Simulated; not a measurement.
## Simulated STM of Al(533)

Wanted: filled- and empty-state images of Al(533).

Main program and level: unnamed code; plane-wave DFT, LDA, built-in PAW, in the first sound run; inputs show where later runs differ.

## 1. Set-up

The cell holds 11 atoms: 11 Al. Its edges and angles: a = 2.864 Å, b = 9.498 Å, c = 23.176 Å, α = 90.0°, β = 90.0°, γ = 98.7°. Vacuum lies along c.

Coordinates:

```cif
data_structure
_symmetry_space_group_name_H-M 'P 1'
_symmetry_Int_Tables_number 1
_cell_length_a 2.8638
_cell_length_b 9.4981
_cell_length_c 23.1762
_cell_angle_alpha 90.000
_cell_angle_beta 90.000
_cell_angle_gamma 98.671
_cell_volume 623.20
loop_
_atom_site_label
_atom_site_type_symbol
_atom_site_fract_x
_atom_site_fract_y
_atom_site_fract_z
_atom_site_occupancy
Al1 Al 0.11628 0.23256 0.36676 1
Al2 Al 0.48837 0.97674 0.39340 1
Al3 Al 0.86047 0.72093 0.42005 1
Al4 Al 0.23256 0.46512 0.44670 1
Al5 Al 0.60465 0.20930 0.47335 1
Al6 Al 0.97674 0.95349 0.50000 1
Al7 Al 0.34884 0.69767 0.52665 1
Al8 Al 0.72093 0.44186 0.55330 1
Al9 Al 0.09302 0.18605 0.57995 1
Al10 Al 0.46512 0.93023 0.60660 1
Al11 Al 0.83721 0.67442 0.63324 1
```

## 2. Relaxation

The structure is relaxed first, because levels and dipoles at a surface follow the positions of the outer atoms.

Contents of input.yaml:

```yaml
crystal:
  lattice:
    - [2.86378246, 0.0, 0.0]
    - [-1.43189123, 9.38953873, 0.0]
    - [0.0, 0.0, 23.1761920985]
  atoms:
    - { symbol: Al, position: [0.11627907, 0.23255814, 0.366755676] }
    - { symbol: Al, position: [0.48837209, 0.97674419, 0.3934045408] }
    - { symbol: Al, position: [0.86046512, 0.72093023, 0.4200534056] }
    - { symbol: Al, position: [0.23255814, 0.46511628, 0.4467022704] }
    - { symbol: Al, position: [0.60465116, 0.20930233, 0.4733511352] }
    - { symbol: Al, position: [0.97674419, 0.95348837, 0.5] }
    - { symbol: Al, position: [0.34883721, 0.69767442, 0.5266488648] }
    - { symbol: Al, position: [0.72093023, 0.44186047, 0.5532977296] }
    - { symbol: Al, position: [0.09302326, 0.18604651, 0.5799465944] }
    - { symbol: Al, position: [0.46511628, 0.93023256, 0.6065954592] }
    - { symbol: Al, position: [0.8372093, 0.6744186, 0.633244324] }
kpoints:
  mp_grid: { grid: [10, 3, 1] }
hamiltonian:
  xc: lda
scf:
  occupations: { method: fermi_dirac, width: 0.1 }
  convergence: { dr2_threshold: 1.0e-08 }
efield:
  axis: 3
  dipole_correction: true
  ramp_position: 0.97
  ramp_width: 0.06
relax:
  f_tol: 0.015
  max_steps: 90
  constraints: [{ sites: [0, 1, 2] }]
output:
  write_potential: true
  write_density: true
  volumetric_format: npy
```

Run with:

```sh
$ dft run input.yaml --threads 2 --pin off --max-ram 3072MiB --backend cpu --events-out ev --progress --plain --runs-dir out
```

Numbers of over 12 decimals in the logs are rounded to 6 here.

The log of the run:

```text
Warning: crystal.symmetry: narrowed to the stabiliser of the k-point mesh — unitary ops 2 → 1; excluded 1 operation that carries a point of the 10×3×1 mesh (shift [0, 0, 0]) off the mesh (the run samples exactly the mesh kpoints.mp_grid names, as under crystal.symmetry.detect: false, and its converged state has the mesh's symmetry, not the crystal's; ε∞, the Born charges and the force constants of a linear response (`dielectric:` by the response, `phonons.method: dfpt`) are averaged over those of the crystal's operations that the state keeps within a tolerance, where `mesh_tensors`, `unaveraged_element` or `gamma_mean_max_change_ev_ang2` stands beside them; [rest of the remark cut]
Engine: dft, aarch64-unknown-linux-gnu
Pseudopotentials: kind: paw
Pseudopotential: Al, paw, valence charge 3, recommended cutoff 420 eV (normal), Al.paw
Functional definition: SPW92
  exchange = slater_x
  correlation = pw_c
Crystal: 11 atoms, lattice volume = 623.198 Å³
Basis set: ecut = 420 eV, 12159 PW (Γ)
Bands: 28, of which v1, the nominal top of the filled ones, is band 17 counted from 1 (16 counted from 0)
Symmetry: 1 space group operations
k-points: 16 of 30 (time reversal used)
Non-local potential: Al, projectors of the file, l = 0: 2, l = 1: 2, l = 2: 1
PAW form: soft (Blöchl's): semilocal exchange-correlation on the pseudo side does not see the compensation charge
PAW frozen core: Al, regenerated for the run's functional, and the local potential with it (the file was generated under x = pbe(κ = 0.804, μ = 0.219515), c = pbe(β = 0.066725))
PAW one-centre angular grid: Al, 110 points (default); XC on 64 Gauss nodes
Initial density: superposition of atomic densities (neutral atoms: chi_scale 0, normalization atom), corrected by the library's trained network
Initial wavefunctions: pseudopotential atomic-orbital guess
Functional: x = slater, c = lda
SCF iter   1: F=—  HF=-5638.033384 eV  |F-HF|=—  |Δ(HF+E_count)|=         —  Δρ=2.17e-3  dr2=7.76e-2  ethr=1.77e-3  p=0.000 e·Å  D=2.47e-10 V/Å  ΔV_dip=-0.00 eV  dr2_dipole=1.10e-8  V_vac-E_F(+/−)=4.21/4.21 eV  ⟨swp⟩=12.0  Hψ=3297  notcnv=0  defer=1
efield: sawtooth ramp at fractional position 0.9700 (set: `efield.ramp_position`, or a place that a band, a saddle search or an elastic batch's reference lends), width 0.0600; the density the first Hamiltonian is built on has a dipole p = 0.000 e·Å; the dipole correction subtracts the counter field D = 2.47e-10 V/Å, which shifts the + side's vacuum level by -0.00 eV against the − side's; the planar-averaged density in the ramp window peaks in size at 1.1e-6 e/Å³
preconditioner: auto → LDOS  [metal: Δε(μ)=0.101 eV  Ē_g=6.094 eV  σ=0.100 eV  W_gap=0.23  n_scr=48 (ndim 8)  ℏωp=8.5 eV  f_vac=0.566  D(μ)=4.68/eV (n_scr^D=22)  β→1.0]
SCF iter   2: F=—  HF=-5638.019733 eV  |F-HF|=—  |Δ(HF+E_count)|=   1.37e-2  Δρ=4.80e-4  dr2=2.03e-3  ethr=2.35e-4  p=0.000 e·Å  D=1.72e-6 V/Å  ΔV_dip=-0.00 eV  dr2_dipole=1.40e-7  V_vac-E_F(+/−)=4.25/4.25 eV  ⟨swp⟩=3.0  Hψ=835  notcnv=0  defer=11
SCF iter   3: F=—  HF=-5638.020154 eV  |F-HF|=—  |Δ(HF+E_count)|=   4.22e-4  Δρ=1.24e-4  dr2=3.65e-4  ethr=6.15e-6  p=-0.000 e·Å  D=-7.52e-6 V/Å  ΔV_dip=0.00 eV  dr2_dipole=2.42e-8  V_vac-E_F(+/−)=4.24/4.24 eV  ⟨swp⟩=2.4  Hψ=787  notcnv=0  defer=11
SCF iter   4: F=—  HF=-5638.020128 eV  |F-HF|=—  |Δ(HF+E_count)|=   2.64e-5  Δρ=4.02e-5  dr2=3.00e-5  ethr=1.11e-6  p=0.000 e·Å  D=1.42e-6 V/Å  ΔV_dip=-0.00 eV  dr2_dipole=7.46e-11  V_vac-E_F(+/−)=4.24/4.24 eV  ⟨swp⟩=2.4  Hψ=645  notcnv=0  defer=11
SCF iter   5: F=—  HF=-5638.020132 eV  |F-HF|=—  |Δ(HF+E_count)|=   4.36e-6  Δρ=9.91e-6  dr2=1.40e-6  ethr=9.09e-8  p=-0.000 e·Å  D=-5.07e-7 V/Å  ΔV_dip=0.00 eV  dr2_dipole=4.65e-11  V_vac-E_F(+/−)=4.24/4.24 eV  ⟨swp⟩=2.3  Hψ=725  notcnv=0  defer=11
SCF iter   6: F=—  HF=-5638.020142 eV  |F-HF|=—  |Δ(HF+E_count)|=   9.32e-6  Δρ=1.72e-6  dr2=3.63e-8  ethr=4.25e-9  p=0.000 e·Å  D=2.85e-7 V/Å  ΔV_dip=-0.00 eV  dr2_dipole=3.59e-12  V_vac-E_F(+/−)=4.24/4.24 eV  ⟨swp⟩=2.7  Hψ=782  notcnv=0  defer=11
SCF iter   7: F=-5638.020142 eV  HF=-5638.020142 eV  |F-HF|=2.65e-9  |Δ(HF+E_count)|=   5.42e-8  Δρ=4.33e-7  dr2=2.82e-9  ethr=3.03e-11  p=-0.000 e·Å  D=-5.21e-8 V/Å  ΔV_dip=0.00 eV  dr2_dipole=1.73e-12  V_vac-E_F(+/−)=4.24/4.24 eV  ⟨swp⟩=10.4  Hψ=3055  notcnv=0
SCF 1 converged in 7 iterations: F = -5638.020142 eV  dr2 = 2.82e-9
  greatest PAW one-centre occupation: 0.498 electrons in one spin orbital (limit 2), on the Al atom at site 0 (counted from 0), in its partial waves of l = 0
relax step   1: F+E_penalty+E_count = -5638.02014175 eV  Δ(F+E_penalty+E_count) = +0.000e0 eV  max|allowed force component| = 2.144e-1 eV/Å  Δτ_max = 0.0000 Å  (7 SCF iters, accepted)
Initial density: handed on by an earlier stage of this run
Initial wavefunctions: those handed on with the density
iter 1 solved again at ethr=6.80e-4 eV; its pass at ethr=3.10e-3 eV (dr2=2.24e-1 eV) is discarded
SCF iter   1: F=—  HF=-5638.099208 eV  |F-HF|=—  |Δ(HF+E_count)|=         —  Δρ=2.50e-3  dr2=2.32e-1  ethr=6.80e-4  p=-0.000 e·Å  D=-3.85e-8 V/Å  ΔV_dip=0.00 eV  dr2_dipole=3.73e-2  V_vac-E_F(+/−)=4.31/4.31 eV  ⟨swp⟩=1.3  Hψ=2335  notcnv=0  defer=12
efield: sawtooth ramp at fractional position 0.9700 (set: `efield.ramp_position`, or a place that a band, a saddle search or an elastic batch's reference lends), width 0.0600; the density the first Hamiltonian is built on has a dipole p = -0.000 e·Å; the dipole correction subtracts the counter field D = -3.85e-8 V/Å, which shifts the + side's vacuum level by +0.00 eV against the − side's; the planar-averaged density in the ramp window peaks in size at 5.1e-8 e/Å³
preconditioner: auto → LDOS  [metal: Δε(μ)=0.074 eV  Ē_g=6.171 eV  σ=0.100 eV  W_gap=0.18  n_scr=48 (ndim 8)  ℏωp=8.5 eV  f_vac=0.576  D(μ)=4.48/eV (n_scr^D=22)  β→1.0]
SCF iter   2: F=—  HF=-5638.073462 eV  |F-HF|=—  |Δ(HF+E_count)|=   2.57e-2  Δρ=9.82e-4  dr2=2.05e-2  ethr=6.80e-4  p=0.010 e·Å  D=3.02e-3 V/Å  ΔV_dip=-0.07 eV  dr2_dipole=1.60e-4  V_vac-E_F(+/−)=4.23/4.30 eV  ⟨swp⟩=2.9  Hψ=697  notcnv=0  defer=12
SCF iter   3: F=—  HF=-5638.070965 eV  |F-HF|=—  |Δ(HF+E_count)|=   2.50e-3  Δρ=2.54e-4  dr2=1.84e-3  ethr=6.22e-5  p=0.001 e·Å  D=2.18e-4 V/Å  ΔV_dip=-0.01 eV  dr2_dipole=1.88e-5  V_vac-E_F(+/−)=4.31/4.31 eV  ⟨swp⟩=2.1  Hψ=701  notcnv=0  defer=12
SCF iter   4: F=—  HF=-5638.070746 eV  |F-HF|=—  |Δ(HF+E_count)|=   2.19e-4  Δρ=5.11e-5  dr2=6.04e-5  ethr=5.59e-6  p=0.000 e·Å  D=7.22e-5 V/Å  ΔV_dip=-0.00 eV  dr2_dipole=1.07e-6  V_vac-E_F(+/−)=4.31/4.31 eV  ⟨swp⟩=2.1  Hψ=674  notcnv=0  defer=12
[...]
SCF iter   2: F=—  HF=-5638.076297 eV  |F-HF|=—  |Δ(HF+E_count)|=   1.62e-3  Δρ=2.31e-4  dr2=1.40e-3  ethr=3.66e-5  p=-0.002 e·Å  D=-6.90e-4 V/Å  ΔV_dip=0.02 eV  dr2_dipole=5.46e-7  V_vac-E_F(+/−)=4.32/4.30 eV  ⟨swp⟩=2.4  Hψ=748  notcnv=0  defer=12
SCF iter   3: F=—  HF=-5638.076200 eV  |F-HF|=—  |Δ(HF+E_count)|=   9.74e-5  Δρ=5.50e-5  dr2=9.59e-5  ethr=4.24e-6  p=-0.001 e·Å  D=-1.73e-4 V/Å  ΔV_dip=0.00 eV  dr2_dipole=7.07e-6  V_vac-E_F(+/−)=4.30/4.29 eV  ⟨swp⟩=2.6  Hψ=670  notcnv=0  defer=12
SCF iter   4: F=—  HF=-5638.076201 eV  |F-HF|=—  |Δ(HF+E_count)|=   6.21e-7  Δρ=1.12e-5  dr2=3.21e-6  ethr=2.91e-7  p=-0.001 e·Å  D=-1.71e-4 V/Å  ΔV_dip=0.00 eV  dr2_dipole=2.17e-8  V_vac-E_F(+/−)=4.30/4.29 eV  ⟨swp⟩=2.4  Hψ=711  notcnv=0  defer=12
SCF iter   5: F=—  HF=-5638.076208 eV  |F-HF|=—  |Δ(HF+E_count)|=   7.43e-6  Δρ=3.05e-6  dr2=1.28e-7  ethr=9.73e-9  p=-0.000 e·Å  D=-1.22e-4 V/Å  ΔV_dip=0.00 eV  dr2_dipole=1.09e-9  V_vac-E_F(+/−)=4.30/4.29 eV  ⟨swp⟩=2.3  Hψ=691  notcnv=0  defer=12
SCF iter   6: F=-5638.076208 eV  HF=-5638.076208 eV  |F-HF|=7.77e-9  |Δ(HF+E_count)|=   1.37e-7  Δρ=6.57e-7  dr2=4.82e-9  ethr=3.03e-11  p=-0.000 e·Å  D=-1.19e-4 V/Å  ΔV_dip=0.00 eV  dr2_dipole=6.26e-11  V_vac-E_F(+/−)=4.30/4.29 eV  ⟨swp⟩=10.7  Hψ=3167  notcnv=0
SCF 3 converged in 6 iterations: F = -5638.076208 eV  dr2 = 4.82e-9
relax step   3: F+E_penalty+E_count = -5638.07620819 eV  Δ(F+E_penalty+E_count) = -5.442e-3 eV  max|allowed force component| = 2.389e-2 eV/Å  Δτ_max = 0.0419 Å  (6 SCF iters, accepted)
SCF iter   1: F=—  HF=-5638.076770 eV  |F-HF|=—  |Δ(HF+E_count)|=         —  Δρ=2.20e-4  dr2=7.45e-4  ethr=6.72e-5  p=-0.000 e·Å  D=-1.19e-4 V/Å  ΔV_dip=0.00 eV  dr2_dipole=3.18e-5  V_vac-E_F(+/−)=4.29/4.29 eV  ⟨swp⟩=2.7  Hψ=1159  notcnv=0  defer=12
efield: sawtooth ramp at fractional position 0.9700 (set: `efield.ramp_position`, or a place that a band, a saddle search or an elastic batch's reference lends), width 0.0600; the density the first Hamiltonian is built on has a dipole p = -0.000 e·Å; the dipole correction subtracts the counter field D = -1.19e-4 V/Å, which shifts the + side's vacuum level by +0.00 eV against the − side's; the planar-averaged density in the ramp window peaks in size at 1.0e-7 e/Å³
preconditioner: auto → LDOS  [metal: Δε(μ)=0.081 eV  Ē_g=6.132 eV  σ=0.100 eV  W_gap=0.19  n_scr=48 (ndim 8)  ℏωp=8.5 eV  f_vac=0.572  D(μ)=4.56/eV (n_scr^D=22)  β→1.0]
SCF iter   2: F=—  HF=-5638.076609 eV  |F-HF|=—  |Δ(HF+E_count)|=   1.61e-4  Δρ=5.81e-5  dr2=6.26e-5  ethr=2.26e-6  p=-0.001 e·Å  D=-1.71e-4 V/Å  ΔV_dip=0.00 eV  dr2_dipole=1.33e-8  V_vac-E_F(+/−)=4.30/4.29 eV  ⟨swp⟩=2.7  Hψ=836  notcnv=0  defer=12
SCF iter   3: F=—  HF=-5638.076614 eV  |F-HF|=—  |Δ(HF+E_count)|=   5.15e-6  Δρ=1.39e-5  dr2=5.83e-6  ethr=1.90e-7  p=-0.000 e·Å  D=-1.43e-4 V/Å  ΔV_dip=0.00 eV  dr2_dipole=3.27e-7  V_vac-E_F(+/−)=4.29/4.29 eV  ⟨swp⟩=2.5  Hψ=726  notcnv=0  defer=12
SCF iter   4: F=—  HF=-5638.076622 eV  |F-HF|=—  |Δ(HF+E_count)|=   8.01e-6  Δρ=2.73e-6  dr2=1.10e-7  ethr=1.77e-8  p=-0.000 e·Å  D=-1.44e-4 V/Å  ΔV_dip=0.00 eV  dr2_dipole=8.16e-10  V_vac-E_F(+/−)=4.29/4.29 eV  ⟨swp⟩=2.4  Hψ=722  notcnv=0  defer=12
SCF iter   5: F=-5638.076622 eV  HF=-5638.076622 eV  |F-HF|=9.75e-9  |Δ(HF+E_count)|=   1.18e-7  Δρ=8.12e-7  dr2=9.62e-9  ethr=3.03e-11  p=-0.000 e·Å  D=-1.38e-4 V/Å  ΔV_dip=0.00 eV  dr2_dipole=2.49e-10  V_vac-E_F(+/−)=4.29/4.29 eV  ⟨swp⟩=10.8  Hψ=3118  notcnv=0
SCF 4 converged in 5 iterations: F = -5638.076622 eV  dr2 = 9.62e-9
relax step   4: F+E_penalty+E_count = -5638.07662243 eV  Δ(F+E_penalty+E_count) = -4.142e-4 eV  max|allowed force component| = 3.789e-3 eV/Å  Δτ_max = 0.0159 Å  (5 SCF iters, accepted)
NSCF: frozen V_eff on 16 k-points
the band table was solved once a step of the walk had ended and its energy, with any forces and stress, was formed, with the checks that follow a solve (3308 applications of the Hamiltonian). They found nothing against the state; the energy, forces and stress were not computed again (output.eigenvalues in the input reference)
WARN: The output density's exchange-correlation potential varies sharply where the density is thin. Do not read a vacuum level from v_tot or v_xc, or from such a field of the output density. On a cell that repeats whose density bears no net charge and no dipole along the vacuum's axis use v_es (v_loc + v_h of the components); under efield.dipole_correction with no amplitude use v_es + v_field, which holds any externa [...]
SCF converged after 5 iterations
Free energy (F): -5638.076622 eV
Harris-Foulkes:  -5638.076622 eV  (|F-HF|=9.75e-9)
Internal energy: -5637.925532 eV  (E = F + TS)
E sigma→0 (E₀):  -5638.001077 eV
Entropy (-TS):   -0.151090 eV (-13.735 meV/atom)
Fermi energy:    -0.734605 eV
Dipole field:    D = -0.000150 V/Å  (p = -0.000516 e·Å, saw-weighted, corrected)
Work function:   Φ+ = 4.2941 eV   Φ− = 4.2907 eV
Levels:          The Fermi level and band energies are counted from a zero that moves with the ramp; work functions are not
--- Per-component energies (eV) ---
  E_band       = -157.479677
  E_kinetic    = 236.908757
  E_local      = -6919.703455  (includes V_loc(G=0)·N_el)
  E_nonlocal   = 122.613833
  E_hartree    = 3378.208119
  E_xc         = -423.524724
  E_vxc        = -310.313791  (∫ρ·V_xc dr)
  E_paw        = -4875.186847  (= ΣΔE_a)
  E_vpaw       = -43.399995  (= ΣTr[D̂ρ^β])
  E_aug_tail   = -0.000042  (compensation charges beyond the density's cutoff)
  E_efield     = 0.000000  (sawtooth field / dipole correction)
  E_vefield    = -0.000297  (∫n·V_field dr)
  E_ewald      = 2842.145946
  E_core_change = 0.612882  (= ΣΔE_core)
  E_smearing   = -0.151090  (= −TS)
  E_closure    = 0.000000  (closes the sum)
  Σ components = -5638.076622   (vs F -5638.076622, Δ=0.00e0)
--- Forces (eV/Å), atoms counted from 1 ---
  atom   1  Al     0.00159747    -0.11290440     0.07462548
  atom   2  Al     0.00071619     0.11528971     0.01320328
  atom   3  Al    -0.00123499     0.00468605    -0.08514197
  atom   4  Al     0.00109350    -0.00114578    -0.00040144
  atom   5  Al     0.00043381    -0.00017907     0.00047251
  atom   6  Al    -0.00007201     0.00076868     0.00175611
  atom   7  Al    -0.00059119    -0.00259819     0.00059468
  atom   8  Al    -0.00129164     0.00095974    -0.00062841
  atom   9  Al    -0.00056120    -0.00378904    -0.00102056
  atom  10  Al    -0.00033187    -0.00173625    -0.00136328
  atom  11  Al     0.00024030     0.00062033    -0.00199874
  max |Σ_I F_I| component: 9.77e-5 eV/Å
--- Band table (eV; the first three rows and the last of 16) ---
  k-point 0: bands = [... 13 lower, -2.4817, -2.3852, -1.8989, 0.0345, 0.0734, 0.2954, 0.8719, 1.2785, ... 7 higher]
  k-point 1: bands = [... 13 lower, -2.3192, -1.8101, -1.2094, -0.4622, 0.0235, 0.3022, 0.7745, 1.3476, ... 7 higher]
  k-point 2: bands = [... 13 lower, -2.4169, -2.0491, -1.7134, -0.0013, 0.3438, 0.5051, 1.0438, 1.4482, ... 7 higher]
  k-point 15: bands = [... 13 lower, -2.0275, -1.9449, -1.2830, -1.1558, -0.8903, -0.5929, -0.1277, 0.1787, ... 7 higher]
--- Relaxed structure (4 steps of the walk, 4 accepted, 0 SCFs on fresh bases) ---
  F+E_penalty+E_count = -5638.07662243 eV   max|allowed force component| = 3.789e-3 eV/Å
  atoms:
    - { symbol: Al, position: [0.11627907, 0.23255814, 0.366755676] }
    - { symbol: Al, position: [0.488372, 0.976744, 0.3934045408] }
    - { symbol: Al, position: [0.860465115, 0.72093023, 0.4200534056] }
    - { symbol: Al, position: [0.233708, 0.464781, 0.442460] }
    - { symbol: Al, position: [0.604239, 0.206977, 0.471689] }
    - { symbol: Al, position: [0.973405, 0.949301, 0.497299] }
    - { symbol: Al, position: [0.341716, 0.690144, 0.523004] }
    - { symbol: Al, position: [0.712300, 0.432408, 0.552991] }
    - { symbol: Al, position: [0.085855, 0.175987, 0.575990] }
    - { symbol: Al, position: [0.456567, 0.918738, 0.600896] }
    - { symbol: Al, position: [0.831087, 0.669036, 0.626990] }
```

Elapsed: 80 s, on 2 threads of Arm Neoverse N1, shared host; peak memory 0.68 GiB; 2.6 min of CPU time.

Step by step:

```
step  energy less that of the first step (eV)  largest force component (eV/Å)
   1                                   0.0000                          0.2144
   2                                  -0.0506                          0.1067
   3                                  -0.0561                          0.0239
   4                                  -0.0565                          0.0038
```

The atoms that moved most (Å):

```
atom      dx      dy      dz  length
Al10  -0.008  -0.108  -0.132   0.171
Al11  -0.010  -0.051  -0.145   0.154
 Al9  -0.006  -0.094  -0.092   0.132
 Al7  -0.010  -0.071  -0.084   0.111
 Al4   0.004  -0.003  -0.098   0.098
 Al8  -0.011  -0.089  -0.007   0.090
 Al6  -0.004  -0.039  -0.063   0.074
 Al5   0.002  -0.022  -0.039   0.044
```

This step gave:

```
energy at zero smearing   : -5638.0011 eV
work function, upper face : 4.294 eV
dipole along the normal   : -5.16e-4 e·Å
```

The relaxation took 4 steps and lowered the energy by 0.056 eV; the largest force on the free atoms ends at 0.0038 eV/Å.

The work function of the upper face is 4.29 eV.

(Part 1 of 3 ends here.)

[Logs are printed without paths, hosts, clocks, repeated set-up lines and the standing remarks that a program may print on its own settings, such as how far it seeks lower states.]

[Hosts, paths, dates, database ids (printed as entryN), source tags and the programs' standing remarks are cut or masked in the printed files.]
